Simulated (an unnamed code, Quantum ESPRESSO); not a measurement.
# honeycomb PAs, 1 layer: response to a perpendicular field, part 2 of 6

How does honeycomb PAs, 1 layer respond to a gate-like field without added charge?

Quantum ESPRESSO 7.5; plane-wave DFT, RPBE, GBRV ultrasoft pseudopotentials made under PBE; geometry and cross-check by the unnamed code with PAW datasets.

So far: Starting point; Geometry from the unnamed code.

### 3. Self-consistent run: no field

The zero-field run is the reference. tefield and dipfield are on already, so that all runs share k-points and boundary.

Level of this step: plane-wave DFT, RPBE, GBRV ultrasoft pseudopotentials made under PBE (Quantum ESPRESSO 7.5). input_dft overrides the functional of the files.

Contents of f0.in:

```
&control
  prefix = 'f0'
  outdir = './out'
  pseudo_dir = './pseudo'
  calculation = 'scf'
  tprnfor = .true.
  tefield = .true.
  dipfield = .true.
/
&system
  ibrav = 0
  nat = 2
  ntyp = 2
  ecutwfc = 40
  ecutrho = 200
  input_dft = 'rpbe'
  occupations = 'smearing'
  smearing = 'fd'
  degauss = 0.004
  edir = 3
  emaxpos = 0.97
  eopreg = 0.04
  eamp = 0.0
/
&electrons
  conv_thr = 1e-09
  mixing_beta = 0.4
  electron_maxstep = 120
  mixing_mode = 'plain'
/
ATOMIC_SPECIES
  As  74.9216  as_pbe_v1.uspp.F.UPF
  P   30.9738  p_pbe_v1.5.uspp.F.UPF
CELL_PARAMETERS angstrom
  3.45395557101212 -0.00000000000000 0.00000000000000
  -1.72697778550606 2.99121326803928 0.00000000000000
  0.00000000000000 0.00000000000000 18.32000000000000
ATOMIC_POSITIONS crystal
  As  0.666666666667 0.333333333333 0.464008410766
  P   0.333333333333 0.666666666667 0.535991589234
K_POINTS automatic
  12 12 1 0 0 0
```

Run with:

```console
$ OMP_NUM_THREADS=1 mpirun -n 4 pw.x -nk 4 -in f0.in > f0.out
```

The log of the run:

```text
Program PWSCF v.7.5 starts
[citation notice left out]

     Parallel version (MPI & OpenMP), running on       4 processor cores
     Number of MPI processes:                 4
     Threads/MPI process:                     1

     MPI processes distributed on     1 nodes
[...]
Current dimensions of program PWSCF are:
     Max number of different atomic species (ntypx) = 10
     Max number of k-points (npk) =  40000
     Max angular momentum in pseudopotentials (lmaxx) =  4
     Presently no symmetry can be used with electric field

     IMPORTANT: XC functional enforced from input :
     Exchange-correlation= RPBE
                           (   1   4  44   4   0   0   0)
     Any further DFT definition will be discarded
     Please, verify this is what you really want

     K-points division:     npool     =       4
     Subspace diagonalization in iterative solution of the eigenvalue problem:
     a serial algorithm will be used

     G-vector sticks info
     --------------------
     sticks:   dense  smooth     PW     G-vecs:    dense   smooth      PW
     Sum         583     475    151                61013    43537    8295

     Using Slab Decomposition

     bravais-lattice index     =            0
     lattice parameter (alat)  =       6.5270  a.u.
     unit-cell volume          =    1277.2802 (a.u.)^3
     number of atoms/cell      =            2
     number of atomic types    =            2
     number of electrons       =        10.00
     number of Kohn-Sham states=            9
     kinetic-energy cutoff     =      40.0000  Ry
     charge density cutoff     =     200.0000  Ry
     scf convergence threshold =      1.0E-09
     mixing beta               =       0.4000
     number of iterations used =            8  plain     mixing
     Exchange-correlation= RPBE
                           (   1   4  44   4   0   0   0)

     celldm(1)=   6.527030  celldm(2)=   0.000000  celldm(3)=   0.000000
     celldm(4)=   0.000000  celldm(5)=   0.000000  celldm(6)=   0.000000

     crystal axes: (cart. coord. in units of alat)
               a(1) = (   1.000000  -0.000000   0.000000 )
               a(2) = (  -0.500000   0.866025   0.000000 )
               a(3) = (   0.000000   0.000000   5.304064 )

     reciprocal axes: (cart. coord. in units 2 pi/alat)
               b(1) = (  1.000000  0.577350 -0.000000 )
               b(2) = (  0.000000  1.154701 -0.000000 )
               b(3) = ( -0.000000 -0.000000  0.188535 )

     PseudoPot. # 1 for As read from file:
     ./pseudo/as_pbe_v1.uspp.F.UPF
     Pseudo is Ultrasoft + core correction, Zval =  5.0
     Generated by new atomic code, or converted to UPF format
     Using radial grid of  875 points,  6 beta functions with:
                l(1) =   0
                l(2) =   0
                l(3) =   1
                l(4) =   1
                l(5) =   2
                l(6) =   2
     Q(r) pseudized with  8 coefficients,  rinner =    1.300   1.300   1.300
                                                       1.300   1.300

     PseudoPot. # 2 for P  read from file:
     ./pseudo/p_pbe_v1.5.uspp.F.UPF
     Pseudo is Ultrasoft + core correction, Zval =  5.0
     Generated by new atomic code, or converted to UPF format
     Using radial grid of  903 points,  6 beta functions with:
                l(1) =   0
                l(2) =   0
                l(3) =   1
                l(4) =   1
                l(5) =   2
                l(6) =   2
     Q(r) pseudized with  8 coefficients,  rinner =    1.300   1.300   1.300
                                                       1.300   1.300

     atomic species   valence    mass     pseudopotential
     As                5.00    74.92160     As( 1.00)
     P                 5.00    30.97380     P ( 1.00)

     No symmetry found

   Cartesian axes

     site n.     atom                  positions (alat units)
         1        As     tau(   1) = (   0.5000000   0.2886751   2.4611301  )
         2        P      tau(   2) = (  -0.0000000   0.5773503   2.8429335  )

     number of k points=    74  Fermi-Dirac smearing, width (Ry)=  0.0040
                       cart. coord. in units 2pi/alat
        k(    1) = (   0.0000000   0.0000000   0.0000000), wk =   0.0138889
        k(    2) = (   0.0000000   0.0962250   0.0000000), wk =   0.0277778
        k(    3) = (   0.0000000   0.1924501   0.0000000), wk =   0.0277778
        k(    4) = (   0.0000000   0.2886751   0.0000000), wk =   0.0277778
        k(    5) = (   0.0000000   0.3849002   0.0000000), wk =   0.0277778
        k(    6) = (   0.0000000   0.4811252   0.0000000), wk =   0.0277778
        k(    7) = (   0.0000000  -0.5773503   0.0000000), wk =   0.0138889
        k(    8) = (   0.0833333   0.0481125   0.0000000), wk =   0.0277778
        k(    9) = (   0.0833333   0.1443376   0.0000000), wk =   0.0277778
        k(   10) = (   0.0833333   0.2405626   0.0000000), wk =   0.0277778
[...]
k(   74) = (  -0.5000000  -0.8660254   0.0000000), wk =   0.0138889

     Dense  grid:    61013 G-vectors     FFT dimensions: (  30,  30, 160)

     Smooth grid:    43537 G-vectors     FFT dimensions: (  27,  27, 144)

     Initial potential from superposition of free atoms

     starting charge       9.9996, renormalised to      10.0000

     negative rho (up, down):  9.805E-05 0.000E+00

     Adding external electric field

     Computed dipole along edir(3) :
        Dipole               -0.0001 Ry au,         -0.0003 Debye
        Dipole field         -0.0000 Ry au,

        Potential amp.        0.0001 Ry
        Total length         33.2350 bohr

     Starting wfcs are    8 randomized atomic wfcs +    1 random wfcs

     Self-consistent Calculation

     iteration #  1     ecut=    40.00 Ry     beta= 0.40
     Davidson diagonalization with overlap
     ethr =  1.00E-02,  avg # of iterations =  5.0

     Threshold (ethr) on eigenvalues was too large:
     Diagonalizing with lowered threshold

     Davidson diagonalization with overlap
     ethr =  4.77E-04,  avg # of iterations =  2.2

     negative rho (up, down):  1.479E-04 0.000E+00

     Adding external electric field

     Computed dipole along edir(3) :
        Dipole               -0.2137 Ry au,         -0.5433 Debye
        Dipole field         -0.0021 Ry au,

        Potential amp.        0.1398 Ry
        Total length         33.2350 bohr

     total energy              =     -55.86715325 Ry
     estimated scf accuracy    <       0.04759441 Ry

     iteration #  2     ecut=    40.00 Ry     beta= 0.40
[...]
negative rho (up, down):  1.819E-04 0.000E+00

[...]
Dipole               -0.0274 Ry au,         -0.0696 Debye
[...]
total energy              =     -55.86578603 Ry
     estimated scf accuracy    <       0.08422380 Ry

     iteration #  3     ecut=    40.00 Ry     beta= 0.40
[...]
negative rho (up, down):  2.015E-04 0.000E+00

[...]
Dipole               -0.0483 Ry au,         -0.1227 Debye
[...]
total energy              =     -55.87648414 Ry
     estimated scf accuracy    <       0.00739237 Ry

     iteration #  4     ecut=    40.00 Ry     beta= 0.40
[...]
negative rho (up, down):  2.068E-04 0.000E+00

[...]
Dipole               -0.0585 Ry au,         -0.1486 Debye
[...]
total energy              =     -55.87694785 Ry
     estimated scf accuracy    <       0.00023028 Ry

     iteration #  5     ecut=    40.00 Ry     beta= 0.40
[...]
negative rho (up, down):  2.105E-04 0.000E+00

[...]
Dipole               -0.0574 Ry au,         -0.1458 Debye
[...]
total energy              =     -55.87701762 Ry
     estimated scf accuracy    <       0.00002510 Ry

     iteration #  6     ecut=    40.00 Ry     beta= 0.40
[...]
negative rho (up, down):  2.138E-04 0.000E+00

[...]
Dipole               -0.0560 Ry au,         -0.1423 Debye
[...]
total energy              =     -55.87705263 Ry
     estimated scf accuracy    <       0.00000259 Ry

     iteration #  7     ecut=    40.00 Ry     beta= 0.40
[...]
negative rho (up, down):  2.155E-04 0.000E+00

[...]
Dipole               -0.0564 Ry au,         -0.1433 Debye
[...]
total energy              =     -55.87705463 Ry
     estimated scf accuracy    <       0.00000108 Ry

     iteration #  8     ecut=    40.00 Ry     beta= 0.40
[...]
negative rho (up, down):  2.168E-04 0.000E+00

[...]
Dipole               -0.0564 Ry au,         -0.1433 Debye
[...]
total energy              =     -55.87705494 Ry
     estimated scf accuracy    <       0.00000005 Ry

     iteration #  9     ecut=    40.00 Ry     beta= 0.40
[...]
negative rho (up, down):  2.176E-04 0.000E+00

[...]
Dipole               -0.0565 Ry au,         -0.1435 Debye
[...]
total energy              =     -55.87705507 Ry
     estimated scf accuracy    <          9.1E-09 Ry

     iteration # 10     ecut=    40.00 Ry     beta= 0.40
[...]
negative rho (up, down):  2.180E-04 0.000E+00

[...]
Dipole               -0.0564 Ry au,         -0.1434 Debye
[...]
total energy              =     -55.87705507 Ry
     estimated scf accuracy    <          3.2E-09 Ry

     iteration # 11     ecut=    40.00 Ry     beta= 0.40
[...]
negative rho (up, down):  2.188E-04 0.000E+00

[...]
Dipole               -0.0564 Ry au,         -0.1434 Debye
[...]
End of self-consistent calculation

          k = 0.0000 0.0000 0.0000 (  5505 PWs)   bands (ev):

   -16.7519  -9.7164  -3.4840  -3.1231  -3.1231  -0.3130   0.6644   0.6644
     1.8037

          k = 0.0000 0.0962 0.0000 (  5523 PWs)   bands (ev):

   -16.6510  -9.6781  -3.9929  -3.4335  -3.3439   0.0712   0.7844   0.9131
     1.9495

          k = 0.0000 0.1925 0.0000 (  5503 PWs)   bands (ev):

   -16.3509  -9.6177  -5.4186  -3.8303  -3.3177  -0.4507   1.4079   1.6596
     2.3691

          k = 0.0000 0.2887 0.0000 (  5471 PWs)   bands (ev):

   -15.8609  -9.7644  -6.5184  -4.3413  -3.2835  -1.0236   1.6921   1.7650
     2.7722

          k = 0.0000 0.3849 0.0000 (  5446 PWs)   bands (ev):

   -15.2066 -10.4398  -6.8361  -4.7542  -3.5864  -1.2108   1.0382   1.8757
     3.4784

          k = 0.0000 0.4811 0.0000 (  5414 PWs)   bands (ev):

   -14.4723 -11.4005  -6.5744  -5.0163  -4.1585  -1.0729   0.5303   1.8635
     3.6025

[...]
the Fermi energy is    -2.1782 ev

!    total energy              =     -55.87705506 Ry
     estimated scf accuracy    <          4.8E-11 Ry
     smearing contrib. (-TS)   =      -0.00000000 Ry
     internal energy E=F+TS    =     -55.87705506 Ry

     The total energy is F=E-TS. E is the sum of the following terms:
     one-electron contribution =    -130.15123909 Ry
     hartree contribution      =      66.73180799 Ry
     xc contribution           =     -37.47810971 Ry
     ewald contribution        =      45.02045443 Ry
     electric field correction =       0.00003131 Ry

     convergence has been achieved in  11 iterations

     negative rho (up, down):  2.188E-04 0.000E+00

     Forces acting on atoms (cartesian axes, Ry/au):

     atom    1 type  1   force =    -0.00000003    0.00000000   -0.00524385
     atom    2 type  2   force =     0.00000003   -0.00000000    0.00524385

     Total force =     0.007416     Total SCF correction =     0.000012

[...]
=------------------------------------------------------------------------------=
   JOB DONE.
=------------------------------------------------------------------------------=
[...]
[key lines of the parts left out:]
Dipole field         -0.0006 Ry au,
```

Hardware: 4 MPI ranks of Intel Xeon Platinum 8375C at 2.90GHz (Ice Lake), shared host.

Read from the output:

| Property | Result |
| --- | --- |
| free energy | -760.2461 eV |
| Fermi energy | -2.178 eV |
| dipole along the normal | -0.02986 e·Å |
| valence top, on the run's zero | -3.123 eV |
| conduction bottom, on the run's zero | -1.211 eV |
| gap by band count | 1.912 eV |

The run needed 11 iterations to bring the estimated error under 1e-09 Ry; the largest force on any atom, held or free, is 0.13 eV/Å.

### 4. Potential by pp.x

plot_num = 11 writes the bare and Hartree potential. It leaves out exchange and correlation, which fade slowly, so it flattens close to the surface.

Contents of f0.pot.in:

```
&inputpp
  prefix = 'f0'
  outdir = './out'
  filplot = 'f0.pot.dat'
  plot_num = 11
/
```

Run with:

```console
$ OMP_NUM_THREADS=1 mpirun -n 4 pp.x -in f0.pot.in > f0.pot.out
```

Hardware: 4 MPI ranks.

This step gave:

- slope of the potential above: 9.72e-5 eV/Å
- upper vacuum line continued to the top atoms, over the valence top: 6.000 eV
- slope of the potential below: -7.49e-5 eV/Å
- lower vacuum line continued to the bottom atoms, over the valence top: 5.477 eV
- vacuum level at the upper face over the valence top of the mesh: 6.001 eV
- vacuum level at the lower face over the valence top of the mesh: 5.478 eV

The vacuum is flat to 0.1 meV/Å, so its level is well defined. Inside the slab the curve depends on the local part of the pseudopotentials; only the vacuum level has a meaning of its own.

(Part 2 of 6 ends here.)

[Logs are printed without paths, hosts, clocks, repeated set-up lines and the standing remarks that a program may print on its own settings, such as how far it seeks lower states.]

[Hosts, paths, dates, database ids (printed as entryN), source tags and the programs' standing remarks are cut or masked in the printed files.]

[Maps of the electrostatic potential energy from the unnamed code leave out the sawtooth potential of an applied field or a dipole correction, so their vacuum need not be flat; planar profiles and work functions include it.]
